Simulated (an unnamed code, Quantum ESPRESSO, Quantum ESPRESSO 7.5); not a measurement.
**alpha-In2Te3 ferroelectric layer, 1 layer: simulated STM images**

What would a tunnelling microscope show on alpha-In2Te3 ferroelectric layer, 1 layer at either bias?

Calculated with Quantum ESPRESSO 7.5; plane-wave DFT, PBE, GBRV ultrasoft pseudopotentials (geometry and cross-check by the unnamed code with PAW datasets; geometry under PBE).

### 1. Starting point

The cell holds 5 atoms: 3 Te and 2 In. Cell: a = 4.400 Å, b = 4.400 Å, c = 23.352 Å, α = 90.0°, β = 90.0°, γ = 120.0°. Vacuum lies along c.

### 2. Relaxation with the unnamed code

A relaxation in the unnamed code fixes the structure of this slab for the runs on it.

Contents of input.yaml:

```yaml
crystal:
  lattice:
    - [4.4, 0.0, 0.0]
    - [-2.2, 3.8105117767, 0.0]
    - [0.0, 0.0, 23.3523847121]
  atoms:
    - { symbol: Te, position: [0.0, 0.0, 0.3425774326] }
    - { symbol: In, position: [0.3333333333, 0.6666666667, 0.4042334399] }
    - { symbol: Te, position: [0.3333333333, 0.6666666667, 0.5241355414] }
    - { symbol: In, position: [0.6666666667, 0.3333333333, 0.6038948435] }
    - { symbol: Te, position: [0.0, 0.0, 0.6574225674] }
kpoints:
  mp_grid: { grid: [6, 6, 1] }
hamiltonian:
  xc: pbe
scf:
  occupations: { method: fermi_dirac, width: 0.05 }
  convergence: { dr2_threshold: 1.0e-08 }
relax:
  f_tol: 0.02
output:
  write_potential: true
  write_density: true
  volumetric_format: npy
```

Launch:

```console
dft run input.yaml --threads 4 --pin off --max-ram 8192MiB --backend cpu --events-out ev --progress --plain --runs-dir out
```

Numbers of over 12 decimals in the logs are rounded to 6 here.

The program printed:

```text
Engine: dft, aarch64-unknown-linux-gnu
Pseudopotentials: kind: paw
Pseudopotential: Te, paw, valence charge 16, recommended cutoff 420 eV (normal), Te.paw
Pseudopotential: In, paw, valence charge 13, recommended cutoff 420 eV (normal), In.paw
Functional definition: PBE
  parameter kappa = 0.804
  parameter beta = 0.066725
  exchange = pbe_x(kappa = kappa, mu = beta*pi^2/3)
  correlation = pbe_c(beta = beta)
Crystal: 5 atoms, lattice volume = 391.532 Å³
Basis set: ecut = 420 eV, 7729 PW (Γ), exchange–correlation on 60×60×320 points (8 copies of the dense FFT grid, shifted against one another)
Bands: 45, of which v1, the nominal top of the filled ones, is band 37 counted from 1 (36 counted from 0)
Symmetry: 6 space group operations
Space group: P3m1 (ITA 156), of the structure as read, at distance tolerance 7.3e-5 Å
k-points: 7 of 36 (time reversal used)
Non-local potential: Te, projectors of the file, l = 0: 2, l = 1: 2, l = 2: 2, l = 3: 2
Non-local potential: In, projectors of the file, l = 0: 2, l = 1: 2, l = 2: 2, l = 3: 2
PAW form: soft (Blöchl's): semilocal exchange-correlation on the pseudo side does not see the compensation charge
PAW one-centre angular grid: Te, 590 points (default); XC on 64 Gauss nodes
PAW one-centre angular grid: In, 590 points (default); XC on 64 Gauss nodes
Initial density: superposition of atomic densities (neutral atoms: chi_scale 0, normalization atom), corrected by the library's trained network
Initial wavefunctions: pseudopotential atomic-orbital guess
Functional: x = pbe(κ = 0.804, μ = 0.219515), c = pbe(β = 0.066725)
SCF iter   1: F=—  HF=-32136.775912 eV  |F-HF|=—  |Δ(HF+E_count)|=         —  Δρ=1.31e-3  dr2=7.47e-2  ethr=1.77e-3  ⟨swp⟩=7.9  Hψ=1375  notcnv=0  defer=6
preconditioner: auto → Resta (q_TF=auto, 2.067 Å⁻¹)  ε∞=2.0  [insulator: Δε(μ)=0.750 eV  Ē_g=12.728 eV  σ=0.050 eV  W_gap=1.00  n_scr=68 (ndim 8)  ℏωp=12.4 eV  f_vac=0.541  D(μ)=0.00/eV (n_scr^D=0)  ε∞_Penn≈2.0  vacuum switching on, ρ_ref=1.2e-2 e/Å³]
SCF iter   2: F=—  HF=-32136.775843 eV  |F-HF|=—  |Δ(HF+E_count)|=   6.96e-5  Δρ=1.40e-3  dr2=1.09e-1  ethr=1.01e-4  ⟨swp⟩=4.0  Hψ=599  notcnv=0  defer=13
SCF iter   3: F=—  HF=-32136.764623 eV  |F-HF|=—  |Δ(HF+E_count)|=   1.12e-2  Δρ=4.22e-4  dr2=5.03e-3  ethr=1.01e-4  ⟨swp⟩=3.3  Hψ=380  notcnv=0  defer=13
SCF iter   4: F=—  HF=-32136.764433 eV  |F-HF|=—  |Δ(HF+E_count)|=   1.89e-4  Δρ=2.37e-4  dr2=6.36e-4  ethr=6.79e-6  ⟨swp⟩=1.3  Hψ=361  notcnv=0  defer=13
SCF iter   5: F=—  HF=-32136.764524 eV  |F-HF|=—  |Δ(HF+E_count)|=   9.04e-5  Δρ=1.01e-4  dr2=7.86e-5  ethr=8.60e-7  ⟨swp⟩=2.0  Hψ=351  notcnv=0  defer=13
SCF iter   6: F=—  HF=-32136.764541 eV  |F-HF|=—  |Δ(HF+E_count)|=   1.74e-5  Δρ=4.48e-5  dr2=9.79e-6  ethr=1.06e-7  ⟨swp⟩=2.0  Hψ=360  notcnv=0  defer=13
SCF iter   7: F=—  HF=-32136.764629 eV  |F-HF|=—  |Δ(HF+E_count)|=   8.79e-5  Δρ=1.16e-5  dr2=1.62e-6  ethr=1.32e-8  ⟨swp⟩=2.0  Hψ=501  notcnv=0  defer=13
SCF iter   8: F=—  HF=-32136.764630 eV  |F-HF|=—  |Δ(HF+E_count)|=   3.84e-7  Δρ=5.24e-6  dr2=1.66e-7  ethr=2.19e-9  ⟨swp⟩=2.9  Hψ=512  notcnv=0  defer=13
SCF iter   9: F=—  HF=-32136.764630 eV  |F-HF|=—  |Δ(HF+E_count)|=   1.92e-7  Δρ=1.56e-6  dr2=1.16e-8  ethr=2.25e-10  ⟨swp⟩=2.0  Hψ=550  notcnv=0  defer=13
SCF iter  10: F=-32136.764630 eV  HF=-32136.764630 eV  |F-HF|=1.32e-9  |Δ(HF+E_count)|=   1.11e-8  Δρ=4.78e-7  dr2=1.14e-9  ethr=1.35e-11  ⟨swp⟩=8.1  Hψ=1844  notcnv=0
SCF 1 converged in 10 iterations: F = -32136.764630 eV  dr2 = 1.14e-9
  greatest PAW one-centre occupation: 0.998 electrons in one spin orbital (limit 2), on the Te atom at site 2 (counted from 0), in its partial waves of l = 2
relax step   1: F+E_penalty+E_count = -32136.76462974 eV  Δ(F+E_penalty+E_count) = +0.000e0 eV  max|allowed force component| = 1.095e0 eV/Å  Δτ_max = 0.0000 Å  (10 SCF iters, accepted)
Initial density: handed on by an earlier stage of this run
Initial wavefunctions: those handed on with the density
iter 1 solved again at ethr=5.12e-4 eV; its pass at ethr=3.10e-3 eV (dr2=3.79e-1 eV) is discarded
SCF iter   1: F=—  HF=-32136.922057 eV  |F-HF|=—  |Δ(HF+E_count)|=         —  Δρ=4.25e-3  dr2=3.77e-1  ethr=5.12e-4  ⟨swp⟩=1.1  Hψ=1239  notcnv=0  defer=10
preconditioner: auto → Resta (q_TF=auto, 2.067 Å⁻¹)  ε∞=2.0  [insulator: Δε(μ)=0.680 eV  Ē_g=12.674 eV  σ=0.050 eV  W_gap=1.00  n_scr=68 (ndim 8)  ℏωp=12.4 eV  f_vac=0.537  D(μ)=0.01/eV (n_scr^D=0)  ε∞_Penn≈2.0  vacuum switching on, ρ_ref=1.2e-2 e/Å³]
SCF iter   2: F=—  HF=-32136.941101 eV  |F-HF|=—  |Δ(HF+E_count)|=   1.90e-2  Δρ=4.22e-3  dr2=9.85e-1  ethr=5.09e-4  ⟨swp⟩=3.9  Hψ=571  notcnv=0  defer=13  recentre
preconditioner: auto → LDOS  [insulator: Δε(μ)=0.297 eV  Ē_g=12.615 eV  σ=0.050 eV  W_gap=0.75  n_scr=68 (ndim 8)  ℏωp=12.4 eV  f_vac=0.537  D(μ)=0.99/eV (n_scr^D=4)  ε∞_Penn≈2.0  β→1.0]
SCF iter   3: F=—  HF=-32136.883848 eV  |F-HF|=—  |Δ(HF+E_count)|=   5.73e-2  Δρ=2.62e-3  dr2=1.57e-1  ethr=5.09e-4  ⟨swp⟩=3.4  Hψ=549  notcnv=0  defer=13
SCF iter   4: F=—  HF=-32136.861674 eV  |F-HF|=—  |Δ(HF+E_count)|=   2.22e-2  Δρ=4.42e-4  dr2=1.48e-3  ethr=2.13e-4  ⟨swp⟩=3.3  Hψ=383  notcnv=0  defer=13
SCF iter   5: F=—  HF=-32136.861634 eV  |F-HF|=—  |Δ(HF+E_count)|=   3.97e-5  Δρ=1.77e-4  dr2=4.64e-4  ethr=2.00e-6  ⟨swp⟩=2.3  Hψ=594  notcnv=0  defer=12
SCF iter   6: F=—  HF=-32136.861575 eV  |F-HF|=—  |Δ(HF+E_count)|=   5.90e-5  Δρ=6.93e-5  dr2=5.21e-5  ethr=6.27e-7  ⟨swp⟩=2.0  Hψ=356  notcnv=0  defer=12
SCF iter   7: F=—  HF=-32136.861601 eV  |F-HF|=—  |Δ(HF+E_count)|=   2.55e-5  Δρ=2.61e-5  dr2=9.66e-6  ethr=7.05e-8  ⟨swp⟩=2.0  Hψ=374  notcnv=0  defer=12
SCF iter   8: F=—  HF=-32136.861669 eV  |F-HF|=—  |Δ(HF+E_count)|=   6.83e-5  Δρ=1.00e-5  dr2=3.36e-7  ethr=1.30e-8  ⟨swp⟩=2.0  Hψ=363  notcnv=0  defer=12
SCF iter   9: F=—  HF=-32136.861669 eV  |F-HF|=—  |Δ(HF+E_count)|=   3.82e-7  Δρ=3.63e-6  dr2=4.35e-8  ethr=4.54e-10  ⟨swp⟩=2.0  Hψ=491  notcnv=0  defer=12
SCF iter  10: F=-32136.861669 eV  HF=-32136.861669 eV  |F-HF|=1.43e-8  |Δ(HF+E_count)|=   7.94e-8  Δρ=1.13e-6  dr2=2.71e-9  ethr=1.35e-11  ⟨swp⟩=8.9  Hψ=1898  notcnv=0
SCF 2 converged in 10 iterations: F = -32136.861669 eV  dr2 = 2.71e-9
relax step   2: F+E_penalty+E_count = -32136.86166947 eV  Δ(F+E_penalty+E_count) = -9.704e-2 eV  max|allowed force component| = 6.284e-1 eV/Å  Δτ_max = 0.1949 Å  (10 SCF iters, accepted)
SCF iter   1: F=—  HF=-32136.908301 eV  |F-HF|=—  |Δ(HF+E_count)|=         —  Δρ=1.20e-3  dr2=2.29e-2  ethr=6.11e-4  ⟨swp⟩=4.3  Hψ=663  notcnv=0  defer=13
preconditioner: auto → Resta (q_TF=auto, 2.067 Å⁻¹)  ε∞=2.0  [insulator: Δε(μ)=0.557 eV  Ē_g=12.683 eV  σ=0.050 eV  W_gap=0.99  n_scr=68 (ndim 8)  ℏωp=12.4 eV  f_vac=0.540  D(μ)=0.02/eV (n_scr^D=0)  ε∞_Penn≈2.0  vacuum switching on, ρ_ref=1.2e-2 e/Å³]
SCF iter   2: F=—  HF=-32136.908299 eV  |F-HF|=—  |Δ(HF+E_count)|=   2.54e-6  Δρ=9.83e-4  dr2=3.37e-2  ethr=3.09e-5  ⟨swp⟩=3.0  Hψ=448  notcnv=0  defer=13
SCF iter   3: F=—  HF=-32136.904985 eV  |F-HF|=—  |Δ(HF+E_count)|=   3.31e-3  Δρ=4.53e-4  dr2=3.97e-3  ethr=3.09e-5  ⟨swp⟩=2.4  Hψ=372  notcnv=0  defer=13
SCF iter   4: F=—  HF=-32136.904534 eV  |F-HF|=—  |Δ(HF+E_count)|=   4.51e-4  Δρ=1.68e-4  dr2=2.65e-4  ethr=5.37e-6  ⟨swp⟩=1.1  Hψ=303  notcnv=0  defer=13
SCF iter   5: F=—  HF=-32136.904510 eV  |F-HF|=—  |Δ(HF+E_count)|=   2.42e-5  Δρ=5.64e-5  dr2=4.10e-5  ethr=3.58e-7  ⟨swp⟩=2.0  Hψ=376  notcnv=0  defer=13
SCF iter   6: F=—  HF=-32136.904523 eV  |F-HF|=—  |Δ(HF+E_count)|=   1.32e-5  Δρ=2.53e-5  dr2=2.70e-6  ethr=5.54e-8  ⟨swp⟩=2.0  Hψ=370  notcnv=0  defer=13
SCF iter   7: F=—  HF=-32136.904591 eV  |F-HF|=—  |Δ(HF+E_count)|=   6.86e-5  Δρ=7.86e-6  dr2=2.80e-7  ethr=3.64e-9  ⟨swp⟩=2.0  Hψ=455  notcnv=0  defer=13
SCF iter   8: F=—  HF=-32136.904592 eV  |F-HF|=—  |Δ(HF+E_count)|=   2.55e-7  Δρ=2.13e-6  dr2=1.75e-8  ethr=3.78e-10  ⟨swp⟩=2.0  Hψ=449  notcnv=0  defer=13
SCF iter   9: F=-32136.904592 eV  HF=-32136.904592 eV  |F-HF|=6.48e-10  |Δ(HF+E_count)|=   2.58e-8  Δρ=5.75e-7  dr2=1.97e-9  ethr=1.35e-11  ⟨swp⟩=8.6  Hψ=1862  notcnv=0
SCF 3 converged in 9 iterations: F = -32136.904592 eV  dr2 = 1.97e-9
relax step   3: F+E_penalty+E_count = -32136.90459159 eV  Δ(F+E_penalty+E_count) = -4.292e-2 eV  max|allowed force component| = 9.217e-2 eV/Å  Δτ_max = 0.0795 Å  (9 SCF iters, accepted)
[...]
relax step   4: F+E_penalty+E_count = -32136.90540732 eV  Δ(F+E_penalty+E_count) = -8.157e-4 eV  max|allowed force component| = 2.199e-2 eV/Å  Δτ_max = 0.0112 Å  (7 SCF iters, accepted)
SCF iter   1: F=—  HF=-32136.905357 eV  |F-HF|=—  |Δ(HF+E_count)|=         —  Δρ=4.82e-5  dr2=4.02e-5  ethr=8.08e-7  ⟨swp⟩=2.0  Hψ=543  notcnv=0  defer=13
preconditioner: auto → Resta (q_TF=auto, 2.067 Å⁻¹)  ε∞=2.0  [insulator: Δε(μ)=0.641 eV  Ē_g=12.695 eV  σ=0.050 eV  W_gap=1.00  n_scr=68 (ndim 8)  ℏωp=12.4 eV  f_vac=0.541  D(μ)=0.01/eV (n_scr^D=0)  ε∞_Penn≈2.0  vacuum switching on, ρ_ref=1.2e-2 e/Å³]
SCF iter   2: F=—  HF=-32136.905370 eV  |F-HF|=—  |Δ(HF+E_count)|=   1.32e-5  Δρ=3.79e-5  dr2=6.97e-5  ethr=5.43e-8  ⟨swp⟩=2.0  Hψ=398  notcnv=0  defer=13
SCF iter   3: F=—  HF=-32136.905366 eV  |F-HF|=—  |Δ(HF+E_count)|=   4.83e-6  Δρ=1.71e-5  dr2=3.00e-6  ethr=5.43e-8  ⟨swp⟩=2.0  Hψ=326  notcnv=0  defer=13
SCF iter   4: F=—  HF=-32136.905436 eV  |F-HF|=—  |Δ(HF+E_count)|=   7.09e-5  Δρ=6.74e-6  dr2=9.52e-7  ethr=4.06e-9  ⟨swp⟩=2.0  Hψ=330  notcnv=0  defer=13
SCF iter   5: F=—  HF=-32136.905436 eV  |F-HF|=—  |Δ(HF+E_count)|=   1.17e-7  Δρ=2.77e-6  dr2=3.43e-8  ethr=1.29e-9  ⟨swp⟩=2.0  Hψ=339  notcnv=0  defer=13
SCF iter   6: F=-32136.905436 eV  HF=-32136.905436 eV  |F-HF|=7.79e-10  |Δ(HF+E_count)|=   4.64e-9  Δρ=7.90e-7  dr2=2.82e-9  ethr=1.35e-11  ⟨swp⟩=9.0  Hψ=1902  notcnv=0
SCF 5 converged in 6 iterations: F = -32136.905436 eV  dr2 = 2.82e-9
relax step   5: F+E_penalty+E_count = -32136.90543634 eV  Δ(F+E_penalty+E_count) = -2.902e-5 eV  max|allowed force component| = 4.269e-3 eV/Å  Δτ_max = 0.0018 Å  (6 SCF iters, accepted)
NSCF: frozen V_eff on 7 k-points
the band table was solved once a step of the walk had ended and its energy, with any forces and stress, was formed, with the checks that follow a solve (1610 applications of the Hamiltonian). They found nothing against the state; the energy, forces and stress were not computed again (output.eigenvalues in the input reference)
SCF converged after 6 iterations
Free energy (F): -32136.905436 eV
Harris-Foulkes:  -32136.905436 eV  (|F-HF|=7.79e-10)
Internal energy: -32136.905241 eV  (E = F + TS)
E sigma→0 (E₀):  -32136.905339 eV
Entropy (-TS):   -0.000195 eV (-0.039 meV/atom)
Fermi energy:    0.704422 eV
--- Per-component energies (eV) ---
  E_band       = -1456.265920
  E_kinetic    = 1024.639877
  E_local      = -45787.503655  (includes V_loc(G=0)·N_el)
  E_nonlocal   = -195.170495
  E_hartree    = 22879.613390
  E_xc         = -800.814151
  E_vxc        = -507.430179  (∫ρ·V_xc dr)
  E_paw        = -22298.976103  (= ΣΔE_a)
  E_vpaw       = -1750.029686  (= ΣTr[D̂ρ^β])
  E_aug_tail   = -0.000501  (compensation charges beyond the density's cutoff)
  E_ewald      = 13041.306398
  E_smearing   = -0.000195  (= −TS)
  E_closure    = 0.000000  (closes the sum)
  Σ components = -32136.905436   (vs F -32136.905436, Δ=0.00e0)
--- Forces (eV/Å), atoms counted from 1 ---
  atom   1  Te     0.00000000    -0.00000000    -0.00076670
  atom   2  In     0.00000000     0.00000000    -0.00354018
  atom   3  Te     0.00000000    -0.00000000     0.00427014
  atom   4  In     0.00000000     0.00000000    -0.00000889
  atom   5  Te     0.00000000     0.00000000     0.00005338
  max |Σ_I F_I| component: 7.75e-6 eV/Å
--- Band table (eV; the first three rows and the last of 7) ---
  k-point 0: bands = [... 33 lower, -0.0231, -0.0231, 0.1932, 0.1932, 0.9789, 1.6966, 3.2976, 3.9161, ... 4 higher]
  k-point 1: bands = [... 33 lower, -0.7298, -0.5707, -0.3690, 0.3385, 1.6723, 2.3000, 3.3411, 3.9757, ... 4 higher]
  k-point 2: bands = [... 33 lower, -1.2631, -1.1646, -0.5336, 0.2295, 1.3612, 1.8127, 2.9877, 4.1970, ... 4 higher]
  k-point 6: bands = [... 33 lower, -1.8750, -1.5967, -1.2400, -0.0650, 1.8853, 2.0365, 3.6065, 4.4095, ... 4 higher]
--- Relaxed structure (5 steps of the walk, 5 accepted, 0 SCFs on fresh bases) ---
  F+E_penalty+E_count = -32136.90543634 eV   max|allowed force component| = 4.269e-3 eV/Å
  atoms:
    - { symbol: Te, position: [-1.3030872848717651e-17, -3.330669073907782e-17, 0.345585] }
    - { symbol: In, position: [0.333333, 0.666667, 0.403872] }
    - { symbol: Te, position: [0.333333, 0.666667, 0.522100] }
    - { symbol: In, position: [0.666667, 0.333333, 0.598893] }
    - { symbol: Te, position: [-1.2215734292981869e-17, -3.330669073907782e-17, 0.661813] }
```

It took 11 s on 4 threads of Arm Neoverse V2, shared host; peak memory 0.74 GiB; 40 s of CPU time.

The steps of the relaxation:

```csv
step,energy less that of the first step (eV),largest force component (eV/Å)
1,0.0000,1.0955
2,-0.0970,0.6284
3,-0.1400,0.0922
4,-0.1408,0.0220
5,-0.1408,0.0043
```

The atoms that moved most (Å):

```csv
atom,dx,dy,dz,length
In4,0.000,0.000,-0.117,0.117
Te5,0.000,0.000,0.103,0.103
Te1,0.000,0.000,0.070,0.070
Te3,0.000,0.000,-0.048,0.048
In2,0.000,0.000,-0.008,0.008
```

Final coordinates:

```xyz
5
Lattice="4.4000 0.0000 0.0000 -2.2000 3.8105 0.0000 0.0000 0.0000 23.3524" Properties=species:S:1:pos:R:3
Te    0.0000    0.0000    8.0702
In    0.0000    2.5403    9.4314
Te    0.0000    2.5403   12.1923
In    2.2000    1.2702   13.9856
Te    0.0000    0.0000   15.4549
```

The relaxation lowers the energy by 28 meV an atom.

This step gave:

| Item | Value |
| --- | --- |
| free energy | -32136.9054 eV |
| energy at zero smearing | -32136.9053 eV |
| Fermi energy | 0.7044 eV |
| gap by band count | 0.6404 eV |
| symmetry operations | 6 |

(Part 1 of 5 ends here.)

[Logs are printed without paths, hosts, clocks, repeated set-up lines and the standing remarks that a program may print on its own settings, such as how far it seeks lower states.]

[Hosts, paths, dates, database ids (printed as entryN), source tags and the programs' standing remarks are cut or masked in the printed files.]

[Maps of the electrostatic potential energy from the unnamed code leave out the sawtooth potential of an applied field or a dipole correction, so their vacuum need not be flat; planar profiles and work functions include it.]
